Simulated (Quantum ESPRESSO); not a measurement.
# NiI2: a ladder in the smearing, part 2 of 3

Two starts of NiI2 are run at each rung of the smearing.

Quantum ESPRESSO 7.5; LDA with U = 6 eV on Ni d (ortho-atomic projectors); plane waves with GBRV 1.5 LDA potentials, no spin-orbit coupling (settings of the first rung).

So far, largest spin moment in the atom's sphere (μB): step 2 (rung 1, start ferro +) 1.41; step 3 (rung 1, start antiferro q=(0,0,1/2) +-) 1.41; step 4 (rung 2, start ferro +) 1.48; step 5 (rung 2, start antiferro q=(0,0,1/2) +-) 1.47.

The database entry behind the starting cell differs from later determinations by our own check (c about 0.7 % short), so it need not match the best structure at ambient conditions.

**6. Rung 3, start ferro +**

pw.in

```
&CONTROL
  calculation = 'scf'
  prefix = 'pwscf'
  outdir = './tmp'
  pseudo_dir = './pseudo'
  disk_io = 'nowf'
/
&SYSTEM
  ibrav = 0
  nat = 3
  ntyp = 2
  ecutwfc = 40
  ecutrho = 280
  nbnd = 25
  occupations = 'smearing'
  smearing = 'fd'
  degauss = 0.00183747
  nspin = 2
  starting_magnetization(1) = 0.1111
  starting_magnetization(2) = 0
/
&ELECTRONS
  conv_thr = 6d-09
  electron_maxstep = 150
  mixing_beta = 0.3
/
ATOMIC_SPECIES
Ni     58.6934 ni_lda_v1.4.uspp.F.UPF
I     126.9045 i_lda_v1.uspp.F.UPF
CELL_PARAMETERS bohr
   3.6878005322    2.1291526299   12.3903042905
  -3.6878005322    2.1291526299   12.3903042905
   0.0000000000   -4.2583052599   12.3903042905
ATOMIC_POSITIONS crystal
Ni      0.0000000000    0.0000000000    0.0000000000
I       0.2500000000    0.2500000000    0.2500000000
I       0.7500000000    0.7500000000    0.7500000000
K_POINTS automatic
6 6 6 0 0 0
HUBBARD {ortho-atomic}
U Ni-3d 6.0000
```

The run is started by

```console
$ OMP_NUM_THREADS=1 mpirun -n 4 pw.x -nk 4 -in pw.in > pw.out
```

Log:

```text
     [... lines left out ...]
Program PWSCF v.7.5 starts
     [... lines left out ...]
     number of atoms/cell      =            3
     [... lines left out ...]
     number of electrons       =        32.00
     number of Kohn-Sham states=           25
     kinetic-energy cutoff     =      40.0000  Ry
     charge density cutoff     =     280.0000  Ry
     scf convergence threshold =      6.0E-09
     [... lines left out ...]
     12 Sym. Ops., with inversion, found
     [... lines left out ...]
     number of k points=    32  Fermi-Dirac smearing, width (Ry)=  0.0018
     [... lines left out ...]
     iteration # 17     ecut=    40.00 Ry     beta= 0.30
     [... lines left out ...]
     Magnetic moment per site  (integrated on atomic sphere of radius R)
     atom   1 (R=0.166)  charge= 16.8742  magn=  1.4823
     atom   2 (R=0.166)  charge=  4.2782  magn=  0.1664
     atom   3 (R=0.166)  charge=  4.2782  magn=  0.1664
     [... lines left out ...]
     Tr[ns(  1)] (up, down, total) =   4.96771  3.49617  8.46388
     [... lines left out ...]
     the Fermi energy is     6.2606 ev
!    total energy              =    -472.44980985 Ry
     estimated scf accuracy    <          4.8E-09 Ry
     smearing contrib. (-TS)   =      -0.00000000 Ry
     [... lines left out ...]
     total magnetization       =     2.00 Bohr mag/cell
     absolute magnetization    =     2.03 Bohr mag/cell
     convergence has been achieved in  17 iterations
```

The job ended after 67 s (4 MPI ranks of Intel Xeon 6975P-C (Granite Rapids), shared host; peak memory 0.64 GiB; 4.4 min of CPU time).

Numbers from this step:

```
magnetization  : 2 μB
final state    : ferromagnetic
largest moment : 1.482 μB
```

**7. Rung 3, start antiferro q=(0,0,1/2) +-**

pw.in

```
&CONTROL
  calculation = 'scf'
  prefix = 'pwscf'
  outdir = './tmp'
  pseudo_dir = './pseudo'
  disk_io = 'nowf'
/
&SYSTEM
  ibrav = 0
  nat = 6
  ntyp = 3
  ecutwfc = 40
  ecutrho = 280
  nbnd = 43
  occupations = 'smearing'
  smearing = 'fd'
  degauss = 0.00183747
  nspin = 2
  starting_magnetization(1) = 0.1111
  starting_magnetization(2) = -0.1111
  starting_magnetization(3) = 0
/
&ELECTRONS
  conv_thr = 1.2d-08
  electron_maxstep = 150
  mixing_beta = 0.3
/
ATOMIC_SPECIES
Ni1    58.6934 ni_lda_v1.4.uspp.F.UPF
Ni2    58.6934 ni_lda_v1.4.uspp.F.UPF
I     126.9045 i_lda_v1.uspp.F.UPF
CELL_PARAMETERS bohr
   3.6878005322    2.1291526299   12.3903042905
  -3.6878005322    2.1291526299   12.3903042905
   0.0000000000   -8.5166105198   24.7806085811
ATOMIC_POSITIONS crystal
Ni1     0.0000000000    0.0000000000    0.0000000000
Ni2     0.0000000000    0.0000000000    0.5000000000
I       0.2500000000    0.2500000000    0.1250000000
I       0.2500000000    0.2500000000    0.6250000000
I       0.7500000000    0.7500000000    0.3750000000
I       0.7500000000    0.7500000000    0.8750000000
K_POINTS automatic
6 6 3 0 0 0
HUBBARD {ortho-atomic}
U Ni1-3d 6.0000
U Ni2-3d 6.0000
```

Log:

```text
     [... lines left out ...]
Program PWSCF v.7.5 starts
     [... lines left out ...]
     number of atoms/cell      =            6
     [... lines left out ...]
     number of electrons       =        64.00
     number of Kohn-Sham states=           43
     kinetic-energy cutoff     =      40.0000  Ry
     charge density cutoff     =     280.0000  Ry
     scf convergence threshold =      1.2E-08
     [... lines left out ...]
      4 Sym. Ops., with inversion, found
     [... lines left out ...]
     number of k points=    34  Fermi-Dirac smearing, width (Ry)=  0.0018
     [... lines left out ...]
     iteration # 22     ecut=    40.00 Ry     beta= 0.30
     [... lines left out ...]
     Magnetic moment per site  (integrated on atomic sphere of radius R)
     atom   1 (R=0.166)  charge= 16.8775  magn=  1.4727
     atom   2 (R=0.166)  charge= 16.8775  magn= -1.4727
     atom   3 (R=0.166)  charge=  4.2762  magn=  0.0526
     atom   4 (R=0.166)  charge=  4.2762  magn= -0.0526
     atom   5 (R=0.166)  charge=  4.2762  magn= -0.0526
     atom   6 (R=0.166)  charge=  4.2762  magn=  0.0526
     [... lines left out ...]
     Tr[ns(  1)] (up, down, total) =   4.96593  3.50378  8.46971
     [... lines left out ...]
     Tr[ns(  2)] (up, down, total) =   3.50378  4.96593  8.46971
     [... lines left out ...]
     the Fermi energy is     6.2818 ev
!    total energy              =    -944.90043745 Ry
     estimated scf accuracy    <          8.6E-09 Ry
     smearing contrib. (-TS)   =      -0.00000000 Ry
     [... lines left out ...]
     total magnetization       =    -0.00 Bohr mag/cell
     absolute magnetization    =     3.57 Bohr mag/cell
     convergence has been achieved in  22 iterations
```

Elapsed: 5.5 min, on 4 MPI ranks; peak memory 1.2 GiB.

This step gave:

- magnetization: 0 μB
- final state: antiferromagnetic
- largest moment: 1.473 μB

**8. Rung 4, start ferro +**

pw.in

```
&CONTROL
  calculation = 'scf'
  prefix = 'pwscf'
  outdir = './tmp'
  pseudo_dir = './pseudo'
  disk_io = 'nowf'
/
&SYSTEM
  ibrav = 0
  nat = 3
  ntyp = 2
  ecutwfc = 40
  ecutrho = 280
  nbnd = 25
  occupations = 'smearing'
  smearing = 'gaussian'
  degauss = 0.00999582
  nspin = 2
  starting_magnetization(1) = 0.1111
  starting_magnetization(2) = 0
/
&ELECTRONS
  conv_thr = 6d-09
  electron_maxstep = 150
  mixing_beta = 0.3
/
ATOMIC_SPECIES
Ni     58.6934 ni_lda_v1.4.uspp.F.UPF
I     126.9045 i_lda_v1.uspp.F.UPF
CELL_PARAMETERS bohr
   3.6878005322    2.1291526299   12.3903042905
  -3.6878005322    2.1291526299   12.3903042905
   0.0000000000   -4.2583052599   12.3903042905
ATOMIC_POSITIONS crystal
Ni      0.0000000000    0.0000000000    0.0000000000
I       0.2500000000    0.2500000000    0.2500000000
I       0.7500000000    0.7500000000    0.7500000000
K_POINTS automatic
6 6 6 0 0 0
HUBBARD {ortho-atomic}
U Ni-3d 6.0000
```

Log:

```text
     [... lines left out ...]
Program PWSCF v.7.5 starts
     [... lines left out ...]
     number of atoms/cell      =            3
     [... lines left out ...]
     number of electrons       =        32.00
     number of Kohn-Sham states=           25
     kinetic-energy cutoff     =      40.0000  Ry
     charge density cutoff     =     280.0000  Ry
     scf convergence threshold =      6.0E-09
     [... lines left out ...]
     12 Sym. Ops., with inversion, found
     [... lines left out ...]
     number of k points=    32  Gaussian smearing, width (Ry)=  0.0100
     [... lines left out ...]
     iteration # 19     ecut=    40.00 Ry     beta= 0.30
     [... lines left out ...]
     Magnetic moment per site  (integrated on atomic sphere of radius R)
     atom   1 (R=0.166)  charge= 16.8743  magn=  1.4822
     atom   2 (R=0.166)  charge=  4.2782  magn=  0.1664
     atom   3 (R=0.166)  charge=  4.2782  magn=  0.1664
     [... lines left out ...]
     Tr[ns(  1)] (up, down, total) =   4.96771  3.49626  8.46397
     [... lines left out ...]
     the Fermi energy is     6.2612 ev
!    total energy              =    -472.44980986 Ry
     estimated scf accuracy    <          6.0E-10 Ry
     smearing contrib. (-TS)   =      -0.00000002 Ry
     [... lines left out ...]
     total magnetization       =     2.00 Bohr mag/cell
     absolute magnetization    =     2.03 Bohr mag/cell
     convergence has been achieved in  19 iterations
```

Wall time 73 s (4 MPI ranks); peak memory 0.64 GiB.

Read from the output:

* magnetization: 2 μB
* final state: ferromagnetic
* largest moment: 1.482 μB

**9. Rung 4, start antiferro q=(0,0,1/2) +-**

pw.in

```
&CONTROL
  calculation = 'scf'
  prefix = 'pwscf'
  outdir = './tmp'
  pseudo_dir = './pseudo'
  disk_io = 'nowf'
/
&SYSTEM
  ibrav = 0
  nat = 6
  ntyp = 3
  ecutwfc = 40
  ecutrho = 280
  nbnd = 43
  occupations = 'smearing'
  smearing = 'gaussian'
  degauss = 0.00999582
  nspin = 2
  starting_magnetization(1) = 0.1111
  starting_magnetization(2) = -0.1111
  starting_magnetization(3) = 0
/
&ELECTRONS
  conv_thr = 1.2d-08
  electron_maxstep = 150
  mixing_beta = 0.3
/
ATOMIC_SPECIES
Ni1    58.6934 ni_lda_v1.4.uspp.F.UPF
Ni2    58.6934 ni_lda_v1.4.uspp.F.UPF
I     126.9045 i_lda_v1.uspp.F.UPF
CELL_PARAMETERS bohr
   3.6878005322    2.1291526299   12.3903042905
  -3.6878005322    2.1291526299   12.3903042905
   0.0000000000   -8.5166105198   24.7806085811
ATOMIC_POSITIONS crystal
Ni1     0.0000000000    0.0000000000    0.0000000000
Ni2     0.0000000000    0.0000000000    0.5000000000
I       0.2500000000    0.2500000000    0.1250000000
I       0.2500000000    0.2500000000    0.6250000000
I       0.7500000000    0.7500000000    0.3750000000
I       0.7500000000    0.7500000000    0.8750000000
K_POINTS automatic
6 6 3 0 0 0
HUBBARD {ortho-atomic}
U Ni1-3d 6.0000
U Ni2-3d 6.0000
```

Log:

```text
     [... lines left out ...]
Program PWSCF v.7.5 starts
     [... lines left out ...]
     number of atoms/cell      =            6
     [... lines left out ...]
     number of electrons       =        64.00
     number of Kohn-Sham states=           43
     kinetic-energy cutoff     =      40.0000  Ry
     charge density cutoff     =     280.0000  Ry
     scf convergence threshold =      1.2E-08
     [... lines left out ...]
      4 Sym. Ops., with inversion, found
     [... lines left out ...]
     number of k points=    34  Gaussian smearing, width (Ry)=  0.0100
     [... lines left out ...]
     iteration # 21     ecut=    40.00 Ry     beta= 0.30
     [... lines left out ...]
     Magnetic moment per site  (integrated on atomic sphere of radius R)
     atom   1 (R=0.166)  charge= 16.8775  magn=  1.4727
     atom   2 (R=0.166)  charge= 16.8776  magn= -1.4727
     atom   3 (R=0.166)  charge=  4.2762  magn=  0.0526
     atom   4 (R=0.166)  charge=  4.2762  magn= -0.0526
     atom   5 (R=0.166)  charge=  4.2762  magn= -0.0526
     atom   6 (R=0.166)  charge=  4.2762  magn=  0.0526
     [... lines left out ...]
     Tr[ns(  1)] (up, down, total) =   4.96593  3.50380  8.46973
     [... lines left out ...]
     Tr[ns(  2)] (up, down, total) =   3.50384  4.96592  8.46976
     [... lines left out ...]
     the Fermi energy is     6.2996 ev
!    total energy              =    -944.90043744 Ry
     estimated scf accuracy    <       0.00000001 Ry
     smearing contrib. (-TS)   =      -0.00000000 Ry
     [... lines left out ...]
     total magnetization       =     0.00 Bohr mag/cell
     absolute magnetization    =     3.57 Bohr mag/cell
     convergence has been achieved in  21 iterations
```

Wall time 5.3 min (4 MPI ranks); peak memory 1.2 GiB; 21 min of CPU time.

Read from the output:

```
magnetization  : 0 μB
final state    : antiferromagnetic
largest moment : 1.473 μB
```

**10. Rung 5, start ferro +**

pw.in

```
&CONTROL
  calculation = 'scf'
  prefix = 'pwscf'
  outdir = './tmp'
  pseudo_dir = './pseudo'
  disk_io = 'nowf'
/
&SYSTEM
  ibrav = 0
  nat = 3
  ntyp = 2
  ecutwfc = 40
  ecutrho = 280
  nbnd = 25
  occupations = 'smearing'
  smearing = 'mp'
  degauss = 0.01469973
  nspin = 2
  starting_magnetization(1) = 0.1111
  starting_magnetization(2) = 0
/
&ELECTRONS
  conv_thr = 6d-09
  electron_maxstep = 150
  mixing_beta = 0.3
/
ATOMIC_SPECIES
Ni     58.6934 ni_lda_v1.4.uspp.F.UPF
I     126.9045 i_lda_v1.uspp.F.UPF
CELL_PARAMETERS bohr
   3.6878005322    2.1291526299   12.3903042905
  -3.6878005322    2.1291526299   12.3903042905
   0.0000000000   -4.2583052599   12.3903042905
ATOMIC_POSITIONS crystal
Ni      0.0000000000    0.0000000000    0.0000000000
I       0.2500000000    0.2500000000    0.2500000000
I       0.7500000000    0.7500000000    0.7500000000
K_POINTS automatic
6 6 6 0 0 0
HUBBARD {ortho-atomic}
U Ni-3d 6.0000
```

Log:

```text
     [... lines left out ...]
Program PWSCF v.7.5 starts
     [... lines left out ...]
     number of atoms/cell      =            3
     [... lines left out ...]
     number of electrons       =        32.00
     number of Kohn-Sham states=           25
     kinetic-energy cutoff     =      40.0000  Ry
     charge density cutoff     =     280.0000  Ry
     scf convergence threshold =      6.0E-09
     [... lines left out ...]
     12 Sym. Ops., with inversion, found
     [... lines left out ...]
     number of k points=    32  Methfessel-Paxton smearing, width (Ry)=  0.0147
     [... lines left out ...]
     iteration # 17     ecut=    40.00 Ry     beta= 0.30
     [... lines left out ...]
     Magnetic moment per site  (integrated on atomic sphere of radius R)
     atom   1 (R=0.166)  charge= 16.8742  magn=  1.4825
     atom   2 (R=0.166)  charge=  4.2782  magn=  0.1666
     atom   3 (R=0.166)  charge=  4.2782  magn=  0.1666
     [... lines left out ...]
     Tr[ns(  1)] (up, down, total) =   4.96775  3.49600  8.46374
     [... lines left out ...]
     the Fermi energy is     6.2540 ev
!    total energy              =    -472.44980664 Ry
     estimated scf accuracy    <          7.7E-10 Ry
     smearing contrib. (-TS)   =       0.00003514 Ry
     [... lines left out ...]
     total magnetization       =     2.00 Bohr mag/cell
     absolute magnetization    =     2.04 Bohr mag/cell
     convergence has been achieved in  17 iterations
```

It took 69 s on 4 MPI ranks; peak memory 0.64 GiB.

This step gave:

* magnetization: 2.001 μB
* final state: ferromagnetic
* largest moment: 1.483 μB

**11. Rung 5, start antiferro q=(0,0,1/2) +-**

pw.in

```
&CONTROL
  calculation = 'scf'
  prefix = 'pwscf'
  outdir = './tmp'
  pseudo_dir = './pseudo'
  disk_io = 'nowf'
/
&SYSTEM
  ibrav = 0
  nat = 6
  ntyp = 3
  ecutwfc = 40
  ecutrho = 280
  nbnd = 43
  occupations = 'smearing'
  smearing = 'mp'
  degauss = 0.01469973
  nspin = 2
  starting_magnetization(1) = 0.1111
  starting_magnetization(2) = -0.1111
  starting_magnetization(3) = 0
/
&ELECTRONS
  conv_thr = 1.2d-08
  electron_maxstep = 150
  mixing_beta = 0.3
/
ATOMIC_SPECIES
Ni1    58.6934 ni_lda_v1.4.uspp.F.UPF
Ni2    58.6934 ni_lda_v1.4.uspp.F.UPF
I     126.9045 i_lda_v1.uspp.F.UPF
CELL_PARAMETERS bohr
   3.6878005322    2.1291526299   12.3903042905
  -3.6878005322    2.1291526299   12.3903042905
   0.0000000000   -8.5166105198   24.7806085811
ATOMIC_POSITIONS crystal
Ni1     0.0000000000    0.0000000000    0.0000000000
Ni2     0.0000000000    0.0000000000    0.5000000000
I       0.2500000000    0.2500000000    0.1250000000
I       0.2500000000    0.2500000000    0.6250000000
I       0.7500000000    0.7500000000    0.3750000000
I       0.7500000000    0.7500000000    0.8750000000
K_POINTS automatic
6 6 3 0 0 0
HUBBARD {ortho-atomic}
U Ni1-3d 6.0000
U Ni2-3d 6.0000
```

Log:

```text
     [... lines left out ...]
Program PWSCF v.7.5 starts
     [... lines left out ...]
     number of atoms/cell      =            6
     [... lines left out ...]
     number of electrons       =        64.00
     number of Kohn-Sham states=           43
     kinetic-energy cutoff     =      40.0000  Ry
     charge density cutoff     =     280.0000  Ry
     scf convergence threshold =      1.2E-08
     [... lines left out ...]
      4 Sym. Ops., with inversion, found
     [... lines left out ...]
     number of k points=    34  Methfessel-Paxton smearing, width (Ry)=  0.0147
     [... lines left out ...]
     iteration # 21     ecut=    40.00 Ry     beta= 0.30
     [... lines left out ...]
     Magnetic moment per site  (integrated on atomic sphere of radius R)
     atom   1 (R=0.166)  charge= 16.8775  magn=  1.4727
     atom   2 (R=0.166)  charge= 16.8775  magn= -1.4727
     atom   3 (R=0.166)  charge=  4.2762  magn=  0.0526
     atom   4 (R=0.166)  charge=  4.2762  magn= -0.0526
     atom   5 (R=0.166)  charge=  4.2762  magn= -0.0526
     atom   6 (R=0.166)  charge=  4.2762  magn=  0.0526
     [... lines left out ...]
     Tr[ns(  1)] (up, down, total) =   4.96593  3.50379  8.46972
     [... lines left out ...]
     Tr[ns(  2)] (up, down, total) =   3.50379  4.96593  8.46972
     [... lines left out ...]
     the Fermi energy is     6.2786 ev
!    total energy              =    -944.90043679 Ry
     estimated scf accuracy    <          8.8E-09 Ry
     smearing contrib. (-TS)   =       0.00001087 Ry
     [... lines left out ...]
     total magnetization       =    -0.00 Bohr mag/cell
     absolute magnetization    =     3.57 Bohr mag/cell
     convergence has been achieved in  21 iterations
```

Elapsed: 5.5 min, on 4 MPI ranks; peak memory 1.2 GiB.

Numbers from this step:

```
magnetization  : 0 μB
final state    : antiferromagnetic
largest moment : 1.473 μB
```

(Part 2 of 3 ends here.)

[Logs and program files are shortened in this print: banners, set-up blocks, solver, clock and traceback lines can be left out without a mark of their own.]

[Logs are printed without paths, hosts, clocks, repeated set-up lines and the standing remarks that a program may print on its own settings, such as how far it seeks lower states.]

[Hosts, paths, dates, database ids (printed as entryN), source tags and the programs' standing remarks are cut or masked in the printed files.]

[Where a cell is said to come from a database of computed structures, the database is the Materials Project.]
